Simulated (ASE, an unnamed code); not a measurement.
**Localised basis functions on wurtzite SiC, size series (36 atoms)**

Aim: test how closely localised support functions follow the reference on wurtzite SiC, size series (36 atoms), and at what cost. A setting counts as converged where the r.m.s. difference of forces stays under 1 % of the r.m.s. force.

Calculated with the unnamed code; Kohn-Sham DFT, PBE, PAW (set soft_2), plane waves.

### 1. Starting point

The cell holds 36 atoms: 18 Si and 18 C. Cell: a = 9.228 Å, b = 9.228 Å, c = 5.048 Å, α = 90.0°, β = 90.0°, γ = 120.0°. It derives from SiC (wurtzite), repeated 3×3×1. Wurtzite SiC (a = 3.076 Å, c = 5.048 Å), 3 x 3 x 1 conventional cells; every coordinate displaced by a Gaussian of 0.08 Å.

What the set-up can't give: The cell is under 6 Å thick along one periodic direction, so every atom has periodic images of itself close by, which move with it and show among its neighbours and in g(r). Sampling is at Γ alone, for a cell whose shortest periodic width is 5 Å.

### 2. Plane-wave single point

The first run fixes the reference, at a cutoff of 420 eV.

File input.yaml:

```yaml
crystal:
  lattice:
    - [9.228, 0.0, 0.0]
    - [-4.614, 7.99168, 0.0]
    - [0.0, 0.0, 5.048]
  atoms:
    - { symbol: Si, position: [0.012, 0.0042, 0.00408] }
    - { symbol: C, position: [0.10497, 0.22815, 0.12976] }
    - { symbol: Si, position: [0.10923, 0.22773, 0.50804] }
    - { symbol: C, position: [0.00668, 0.00912, 0.61513] }
    - { symbol: Si, position: [0.00132, 0.33908, 0.98468] }
    - { symbol: C, position: [0.12199, 0.56254, 0.12054] }
    - { symbol: Si, position: [0.12828, 0.58123, 0.50308] }
    - { symbol: C, position: [0.00224, 0.33809, 0.62854] }
    - { symbol: Si, position: [0.01791, 0.67115, 0.02062] }
    - { symbol: C, position: [0.1237, 0.87701, 0.12923] }
    - { symbol: Si, position: [0.11029, 0.88056, 0.50675] }
    - { symbol: C, position: [0.00122, 0.66405, 0.63633] }
    - { symbol: Si, position: [0.33659, 0.01535, 0.01265] }
    - { symbol: C, position: [0.43418, 0.2238, 0.11603] }
    - { symbol: Si, position: [0.42912, 0.21604, 0.51969] }
    - { symbol: C, position: [0.34087, 0.01416, 0.64262] }
    - { symbol: Si, position: [0.32733, 0.34858, 0.00014] }
    - { symbol: C, position: [0.40964, 0.53459, 0.12463] }
    - { symbol: Si, position: [0.43873, 0.55418, 0.53516] }
    - { symbol: C, position: [0.32804, 0.3354, 0.61432] }
    - { symbol: Si, position: [0.34765, 0.68435, 0.98762] }
    - { symbol: C, position: [0.43628, 0.86271, 0.14669] }
    - { symbol: Si, position: [0.43205, 0.88746, 0.47509] }
    - { symbol: C, position: [0.32251, 0.67202, 0.63914] }
    - { symbol: Si, position: [0.66814, 0.00434, 0.97843] }
    - { symbol: C, position: [0.7956, 0.21284, 0.12202] }
    - { symbol: Si, position: [0.75567, 0.21016, 0.51843] }
    - { symbol: C, position: [0.67025, 0.01547, 0.64425] }
    - { symbol: Si, position: [0.64377, 0.32282, 0.00231] }
    - { symbol: C, position: [0.78801, 0.57024, 0.15019] }
    - { symbol: Si, position: [0.79403, 0.57803, 0.52985] }
    - { symbol: C, position: [0.68231, 0.33935, 0.63299] }
    - { symbol: Si, position: [0.66036, 0.68552, 0.99811] }
    - { symbol: C, position: [0.77114, 0.88821, 0.14359] }
    - { symbol: Si, position: [0.76188, 0.88603, 0.53667] }
    - { symbol: C, position: [0.66549, 0.67085, 0.61548] }
kpoints:
  mp_grid: { grid: [1, 1, 1] }
hamiltonian:
  xc: pbe
scf:
  occupations: { method: fixed }
output:
  forces: true
  stress: true
  populations: true
  dos:
    method: { smearing: { sigma: 0.08 } }
    de: 0.1
    projected: { site_lists: { C: [C], Si: [Si] } }
  eigenvalues: true
```

Run with:

```bash
$ dft run input.yaml --threads 32 --pin off --max-ram 92160MiB --backend cuda --events-out ev --progress --plain --runs-dir out --max-vram 78GiB
```

Numbers of over 12 decimals in the logs are rounded to 6 here.

Output:

```text
Engine: dft, aarch64-unknown-linux-gnu
Pseudopotentials: kind: paw
Pseudopotential: Si, paw, valence charge 4, recommended cutoff 420 eV (normal), Si.paw
Pseudopotential: C, paw, valence charge 4, recommended cutoff 420 eV (normal), C.paw
[... 5 lines on functional and potentials left out ...]
device memory: the entry about to start is reckoned to put 2.7 GiB on a device that reports 182.5 GiB free (of which the cap on the GPU budget leaves the run 78.0 GiB)
GPU FFT provider: cuFFT
GPU libraries: cuBLAS 13.8.1, cuFFT 12.4.0, cuSOLVER 12.3.2
GPU matrix products: emulated (plane waves: as basis.precision tells), large ones in fixed point in workspaces of 1.00 GiB
Crystal: 36 atoms, lattice volume = 372.276 Å³
Basis set: ecut = 420 eV, 7241 PW (Γ), exchange–correlation on 128×128×72 points (8 copies of the dense FFT grid, shifted against one another)
Bands: 108, of which v1, the nominal top of the filled ones, is band 72 counted from 1 (71 counted from 0)
Symmetry: 1 space group operations
Space group: P1 (ITA 1), of the structure as read, at distance tolerance 7.2e-5 Å
k-points: 1
[... 5 lines on functional and potentials left out ...]
Initial density: superposition of atomic densities (neutral atoms: chi_scale 0, normalization atom), corrected by the library's trained network
Initial wavefunctions: pseudopotential atomic-orbital guess
GPU buffer pool allocated for 147456 grid points (all kernels)
GPU transforms: local potential and band sums: pruned to the plane-wave sphere, on 64×64×36
Functional: x = pbe(κ = 0.804, μ = 0.219515), c = pbe(β = 0.066725)
SCF iter   1: F=—  HF=-15956.692733 eV  |F-HF|=—  |Δ(HF+E_count)|=         —  Δρ=1.05e-2  dr2=2.85e-1  ethr=1.77e-3  ⟨swp⟩=5.0  Hψ=412  notcnv=0  defer=34
preconditioner: auto → Resta (q_TF=auto, 2.329 Å⁻¹)  ε∞=4.8  [insulator: Δε(μ)=1.256 eV  Ē_g=11.791 eV  n_scr=68 (ndim 8)  ℏωp=23.1 eV  f_vac=0.000  ε∞_Penn≈4.8]
SCF iter   2: F=—  HF=-15956.647567 eV  |F-HF|=—  |Δ(HF+E_count)|=   4.52e-2  Δρ=5.51e-3  dr2=6.10e-2  ethr=1.98e-4  ⟨swp⟩=2.0  Hψ=188  notcnv=0  defer=34
SCF iter   3: F=—  HF=-15956.641493 eV  |F-HF|=—  |Δ(HF+E_count)|=   6.07e-3  Δρ=9.84e-4  dr2=3.09e-3  ethr=4.24e-5  ⟨swp⟩=3.0  Hψ=153  notcnv=0  defer=34
SCF iter   4: F=—  HF=-15956.641519 eV  |F-HF|=—  |Δ(HF+E_count)|=   2.59e-5  Δρ=2.37e-4  dr2=2.22e-4  ethr=2.15e-6  ⟨swp⟩=3.0  Hψ=154  notcnv=0  defer=34
SCF iter   5: F=—  HF=-15956.642240 eV  |F-HF|=—  |Δ(HF+E_count)|=   7.21e-4  Δρ=8.72e-5  dr2=3.48e-5  ethr=1.54e-7  ⟨swp⟩=2.0  Hψ=140  notcnv=0  defer=28
SCF iter   6: F=—  HF=-15956.642117 eV  |F-HF|=—  |Δ(HF+E_count)|=   1.23e-4  Δρ=2.31e-5  dr2=2.25e-6  ethr=2.42e-8  ⟨swp⟩=2.0  Hψ=151  notcnv=0  defer=28
SCF iter   7: F=—  HF=-15956.642118 eV  |F-HF|=—  |Δ(HF+E_count)|=   9.58e-7  Δρ=6.74e-6  dr2=2.07e-7  ethr=1.56e-9  ⟨swp⟩=2.0  Hψ=152  notcnv=0  defer=28
SCF iter   8: F=-15956.642118 eV  HF=-15956.642118 eV  |F-HF|=1.33e-9  |Δ(HF+E_count)|=   5.21e-8  Δρ=2.29e-6  dr2=1.93e-8  ethr=6.94e-11  ⟨swp⟩=17.0  Hψ=749  notcnv=0
SCF 1 converged in 8 iterations: F = -15956.642118 eV  dr2 = 1.93e-8
  greatest PAW one-centre occupation: 0.671 electrons in one spin orbital (limit 2), on the C atom at site 21 (counted from 0), in its partial waves of l = 0
SCF converged after 8 iterations
Free energy (F): -15956.642118 eV
Harris-Foulkes:  -15956.642118 eV  (|F-HF|=1.33e-9)
Internal energy: -15956.642118 eV  (E = F + TS)
E sigma→0 (E₀):  -15956.642118 eV
Fermi energy:    10.299801 eV
--- Per-component energies (eV) ---
  E_band       = 518.649430
  E_kinetic    = 2466.995000
  E_local      = -1994.572841  (includes V_loc(G=0)·N_el)
  E_nonlocal   = 942.577225
  E_hartree    = 623.184637
  E_xc         = -1904.679322
  E_vxc        = -1975.306055  (∫ρ·V_xc dr)
  E_paw        = -11018.905947  (= ΣΔE_a)
  E_vpaw       = -167.413562  (= ΣTr[D̂ρ^β])
  E_aug_tail   = 0.000256  (compensation charges beyond the density's cutoff)
  E_ewald      = -5071.241125
  E_smearing   = -0.000000  (= −TS)
  E_closure    = 0.000000  (closes the sum)
  Σ components = -15956.642118   (vs F -15956.642118, Δ=0.00e0)
--- Forces (eV/Å), atoms counted from 1 ---
[... 36 lines of forces left out ...]
  max |Σ_I F_I| component: 4.08e-5 eV/Å
--- Stress (GPa, compression-positive) ---
       12.718795      -0.583719      -0.416069
       -0.583721      26.126493       2.888971
       -0.416069       2.888970      -4.381665
  P = ⅓ Tr σ = 11.4879 GPa (114.879 kbar)
--- Band table (eV) ---
[... left out ...]
--- Löwdin populations: 36 sites ---
  site symbol       q [e]
[... 36 lines, one an atom, left out ...]
  spilling = 0.011085 (of n_electrons = 144.000000)
```

The job ended after 0.84 s (1 × NVIDIA GB200 with 32 threads of Arm Neoverse V2, shared host; peak memory 1.1 GiB).

That memory is the host's; the program planned up to 2.7 GiB on the GPU. Forces of this run were stored rounded, and per-atom blocks of the log weren't kept.

Read from the output:

| Property | Result |
| --- | --- |
| free energy | -15956.6421 eV |
| free energy per atom | -443.2401 eV/atom |
| SCF cycles | 8 |
| pressure | 11.49 GPa |
| r.m.s. force component | 2.762 eV/Å |
| longest force | 9.145 eV/Å |
| Fermi energy | 10.3 eV |
| gap (highest filled to lowest empty level) | 1.189 eV |
| spilling of the projection | 0.01108 |

Length of the force by element:

```tsv
element	coordination	atoms	mean length of the force (eV/Å)	spread	least	most
C	all	18	3.89	2.29	0.634	9.15
Si	all	18	4.68	1.86	1.59	7.36
```

Löwdin charges by element (they lack the spilled electrons, 0.044 e an atom on average):

```tsv
element	coordination	atoms	mean charge (e)	spread	least	most
C	all	18	-1.00	0.051	-1.10	-0.910
Si	all	18	1.09	0.0579	0.976	1.19
```

States in the cell by windows of 1 eV, zero at the Fermi level; some projections on atomic orbitals stand beside the total:

```tsv
from (eV)	to (eV)	total	C p	Si p	Si s	C s
-10	-9	2.0	1.0	0.5	0.4	0.1
-9	-8	9.2	4.6	1.3	3.0	0.3
-8	-7	14.9	7.4	4.4	2.4	0.7
-7	-6	11.8	6.0	3.5	1.6	0.7
-6	-5	7.1	4.1	1.5	0.6	0.8
-5	-4	17.0	10.3	4.6	0.8	1.1
-4	-3	12.8	8.4	4.0	0.2	0.1
-3	-2	12.9	9.1	3.0	0.4	0.1
-2	-1	10.6	8.2	2.0	0.1	0.1
-1	0	8.1	6.8	0.9	0.0	0.1
0	1	1.6	1.4	0.1	0.0	0.0
1	2	4.3	0.9	2.2	0.2	0.1
2	3	11.7	1.1	4.6	2.3	1.6
3	4	6.0	1.2	2.1	0.6	0.9
4	5	8.6	1.5	3.5	0.5	1.0
```

The curve was stored every 0.10 eV, coarse against its broadening of 0.08 eV, so these counts are rough.

With fixed occupations the program's Fermi level is the highest filled level; weight inside the gap is the broadening of levels at its edges.

Between -17 and -10 eV lie 36 more states.

Not all projections were asked for or kept, so they needn't add up to the total.

The levels nearest the highest filled one (over half full), pooled over k-points and spins:

```tsv
level less the highest filled one (eV)	occupation
-1.19	2
-0.990	2
-0.801	2
-0.479	2
-0.373	2
0	2
1.19	0
1.28	0
2.02	0
2.17	0
2.45	0
2.59	0
```

Mean Löwdin charges: C -1.00, Si +1.09 e (they miss 1.1 % of the electrons, so they add up to more than the cell's charge).

### 3. Structure statistics

These statistics describe the geometry on which the runs were made.

Density 3.22 g/cm³, 10.34 Å³ an atom.

Pair distribution functions g(r), in bins of 0.1 Å:

```tsv
r (Å)	total	C-C	C-Si	Si-Si
1.55	0.00	0.00	0.00	0.00
1.65	1.00	0.00	2.00	0.00
1.75	1.93	0.00	3.86	0.00
1.85	2.15	0.00	4.29	0.00
1.95	2.67	0.00	5.34	0.00
2.05	1.09	0.00	2.18	0.00
2.15	0.50	0.00	1.00	0.00
2.25	0.00	0.00	0.00	0.00
2.35	0.00	0.00	0.00	0.00
2.45	0.00	0.00	0.00	0.00
2.55	0.00	0.00	0.00	0.00
2.65	0.00	0.00	0.00	0.00
2.75	0.12	0.47	0.00	0.00
2.85	0.84	1.12	0.00	2.26
2.95	1.88	3.98	0.10	3.35
3.05	3.49	6.31	0.39	6.86
3.15	3.19	5.92	0.84	5.17
3.25	1.12	1.90	0.34	1.91
3.35	0.86	1.15	0.57	1.14
3.45	1.00	0.00	1.92	0.16
3.55	1.30	0.00	2.60	0.00
3.65	1.92	0.00	3.85	0.00
3.75	0.81	0.00	1.63	0.00
3.85	0.25	0.00	0.49	0.00
3.95	0.15	0.00	0.29	0.00
4.05	0.08	0.11	0.00	0.23
4.15	0.48	0.64	0.37	0.53
4.25	0.91	0.81	0.76	1.32
4.35	1.38	1.74	1.35	1.07
4.45	1.46	1.30	1.71	1.11
4.55	1.15	0.45	1.68	0.79
4.65	0.95	0.17	1.74	0.17
4.75	0.91	0.00	1.82	0.00
4.85	0.78	0.00	1.56	0.00
4.95	0.26	0.08	0.49	0.00
5.05	0.90	1.73	0.07	1.73
5.15	0.86	1.44	0.14	1.72
5.25	1.24	2.58	0.00	2.39
5.35	1.42	3.00	0.06	2.55
5.45	1.23	1.67	0.46	2.34
5.55	0.95	0.83	1.04	0.89
5.65	0.94	0.40	1.49	0.40
5.75	0.87	0.72	0.97	0.83
5.85	1.50	2.19	1.07	1.65
```

Bonds by pair of elements; cutoffs follow the first minimum of g(r), held within bounds set by covalent radii, and pairs that aren't listed don't count as bonded (cutoffs were set anew for this text, so counts can differ from the run's own analysis):

```tsv
pair A-B	cutoff (Å)	bonds	mean length (Å)	spread (Å)	shortest (Å)	B about A	A about B
C-Si	2.28	72	1.90	0.129	1.62	4	4
```

How many atoms have how many bonded neighbours:

```tsv
element	mean	4
C	4	18
Si	4	18
```

Bond angles (no mean is given where the spread exceeds 20°):

```tsv
angle	count	mean (°)	spread (°)
C-Si-C	108	109	6.1
Si-C-Si	108	109	6.1
```

Rings of the network by King's shortest-path rule, up to 12 atoms, one path for each pair of neighbours; H, halogens, alkali and alkaline-earth atoms are left out, and the last column divides by all other atoms, bonded or not:

```tsv
ring size (atoms)	rings	per network atom
6	72	2
```

By these cutoffs all C atoms have 4 and all Si atoms have 4 bonded neighbours. The C-Si-C angle averages 109° with a spread of 6°. All rings counted have 6 atoms.

A closer look about C18, which bears the longest force: 13 atoms, nearest first, numbered in the order of the input, with positions taken from that point.

```tsv
atom	x	y	z	distance (Å)	bonds	Löwdin charge (e)	Fx	Fy	Fz (eV/Å)
C18	0.00	0.00	0.00	0.00	4	-0.98	2.54	8.64	1.57
Si17	0.10	-1.49	-0.63	1.62	4	1.14	0.11	-7.10	-1.43
Si21	-1.26	1.20	-0.69	1.87	4	1.19	-1.99	-6.82	1.00
Si19	0.18	0.16	2.07	2.09	4	1.09	-0.78	1.11	-2.64
Si33	1.62	1.21	-0.64	2.12	4	0.98	2.14	-4.00	2.25
C6	-2.78	0.22	-0.02	2.79	4	-1.01	0.21	-0.48	0.35
C2	-1.40	-2.45	0.03	2.82	4	-0.99	1.79	-1.13	-0.87
C22	-1.27	2.62	0.11	2.91	4	-1.10	0.36	8.10	-2.79
C20	0.17	-1.59	2.47	2.94	4	-1.03	0.66	-0.29	1.72
Si19	0.18	0.16	-2.98	2.99	4	1.09	-0.78	1.11	-2.64
C14	1.66	-2.48	-0.04	2.99	4	-1.02	-0.77	1.01	1.68
C20	0.17	-1.59	-2.58	3.03	4	-1.03	0.66	-0.29	1.72
C24	-1.44	1.10	-2.45	3.05	4	-1.05	4.45	2.24	-1.03
```

The column of bonds counts only the pairs C-Si within 2.28 Å; other neighbours, such as metal atoms beside each other in a compound, aren't counted, and periodic images can show an atom twice.

### 4. Support functions medium

The cell is solved in localised support functions. The level medium gives here a grid of 48×48×24 points and a radius of 3.44 Å.

This step: Kohn-Sham DFT, PBE, PAW (set soft_2), localised support functions (medium) (unnamed code).

input.yaml, the sections that differ from step 2:

```yaml
scf:
  occupations: { method: fixed }
  eigensolver: { kind: { support_functions: { accuracy: medium } } }
  max_iter: 150
output:
  forces: true
  eigenvalues: true
# crystal, kpoints, hamiltonian: as in step 2
```

Output:

```text
Warning: scf.eigensolver.kind.support_functions: disabling space-group detection — the functions' gradient is summed over unrotated k-points, so no spatial operation reduces the k-mesh or symmetrises the density; time reversal is kept, so that k and −k are solved as one point where they differ and the mesh holds both, and exact exchange and, on two spinor components, a DFT+U term hold to it where the run has them: [...]
settings of this run that can trade accuracy for cost: scf.eigensolver.kind.support_functions [...]
[...]
GPU FFT provider: cuFFT
GPU libraries: cuBLAS 13.8.1, cuFFT 12.4.0, cuSOLVER 12.3.2
[...]
Crystal: 36 atoms, lattice volume = 372.276 Å³
Basis set: ecut = 420 eV, 7241 PW (Γ), exchange–correlation on 128×128×72 points (8 copies of the dense FFT grid, shifted against one another)
Bands: 87, of which v1, the nominal top of the filled ones, is band 72 counted from 1 (71 counted from 0)
Symmetry: 1 space group operations
k-points: 1
[...]
GPU buffer pool allocated for 147456 grid points (all kernels)
Eigensolver: Support functions (medium, 48×48×24 points, laid for a spacing of at most 0.228497 Å, radius 3.438754 Å, 2 species' potentials softened for the grid, 2 wholly corrected for its errors in the mean over positions, 2 with the egg-box correction, energy correction by exact trace)
[...]
SCF iter   1: F=—  HF=-15973.773939 eV  |F-HF|=—  |Δ(HF+E_count)|=         —  Δρ=1.48e-1  dr2=1.02e2  ethr=1.00e-1
[...]
SCF iter   9: F=-15956.710680 eV  HF=-15956.710680 eV  |F-HF|=3.55e-8  |Δ(HF+E_count)|=   4.40e-6  Δρ=8.91e-6  dr2=2.88e-7  ethr=6.90e-9
SCF 1 converged in 9 iterations: F = -15956.710683 eV  dr2 = 2.88e-7
[...]
SCF converged after 9 iterations
Stability not checked: this state was not tested for a lower state beside it, because the mixer in use, unlike msr1, does not test its closes by its own steps (another_mixer; see scf.mixing.algorithm and scf.lower_state_search)
Free energy (F): -15956.710683 eV
[...]
Internal energy: -15956.710683 eV  (E = F + TS)
E sigma→0 (E₀):  -15956.710683 eV
Fermi energy:    10.299472 eV
[...]
--- Forces (eV/Å), atoms counted from 1 ---
[... 36 lines of forces left out ...]
  max |Σ_I F_I| component: 1.11e-3 eV/Å
--- Band table (eV) ---
[... left out ...]
```

It took 1.5 s on 1 × NVIDIA GB200 with 32 threads; peak memory 0.9 GiB; 7.7 s of CPU time.

That memory is the host's; the program planned up to 1.3 GiB on the GPU.

The program notes that the band table was not solved further than the SCF left it and it switched symmetry off.

Keys that differ from the reference: support_functions.accuracy = "medium" and scf.max_iter = 150.

Forces differ from the reference by 0.59 meV/Å r.m.s., 0.022 % of their size, well within a tolerance of 1 %; the energy by -1.9 meV/atom. The two runs also began from different starting densities, which bears on cycles and time.

### 5. What each setting buys

Each row is set against the plane-wave reference (Kohn-Sham DFT, PBE, PAW (set soft_2), plane waves; r.m.s. force component 2.76 eV/Å). Energies are set beside the reference only for runs with its functional, potentials and electron count. Times are for 1 × NVIDIA GB200 with 32 threads of Arm Neoverse V2, shared host. The reference's time includes the DOS and the stress, which some other runs skip.

```tsv
run	Δ force, r.m.s. (meV/Å)	share of r.m.s. force (%)	Δ energy (meV/atom)	Δ gap (eV)	cycles	time	host memory (GiB)	planned on the GPU (GiB)
reference	-	-	-	-	8	0.84 s	1.1	2.7
support functions medium	0.595	0.0216	-1.90	0	9	1.5 s	0.90	1.3
```

### 6. Outcome

```json
{
  "free energy per atom": "-443.2401 eV/atom",
  "density": "3.219 g/cm³",
  "pressure": "11.49 GPa",
  "r.m.s. force component": "2.762 eV/Å",
  "gap (highest filled to lowest empty level)": "1.189 eV",
  "wall time of the 2 DFT runs": "2.3 s"
}
```

**Reading.** Against plane waves at 420 eV, the forces differ by 0.59 meV/Å (0.022 %) with support functions medium. At 36 atoms the run with support functions medium takes roughly 1.8 times the time of plane waves (whose run also made extra analyses, so the like-for-like ratio is larger), in 9 SCF cycles against 8. Differences between support functions and plane waves include what basis error the plane-wave run still has.

The highest filled and lowest empty levels differ by 1.19 eV at Γ alone; the mesh holds the band edges only if they fold onto it, so the gap at this level can be narrower or closed, while semilocal functionals tend to narrow gaps against experiment. With the cutoffs above, all C atoms have 4 and all Si atoms have 4 bonded neighbours.

Caveats: The geometry was built by rule, was displaced at random and isn't relaxed at this level: its force components are 2.8 eV/Å r.m.s. The stress is far from hydrostatic: its diagonal is 12.7, 26.1, -4.4 GPa, compression counted positive. The pressure of 11 GPa belongs to a cell and atoms that aren't relaxed at this level.

[Logs are printed without paths, hosts, clocks, repeated set-up lines and the standing remarks that a program may print on its own settings, such as how far it seeks lower states.]

[Hosts, paths, dates, database ids (printed as entryN), source tags and the programs' standing remarks are cut or masked in the printed files.]
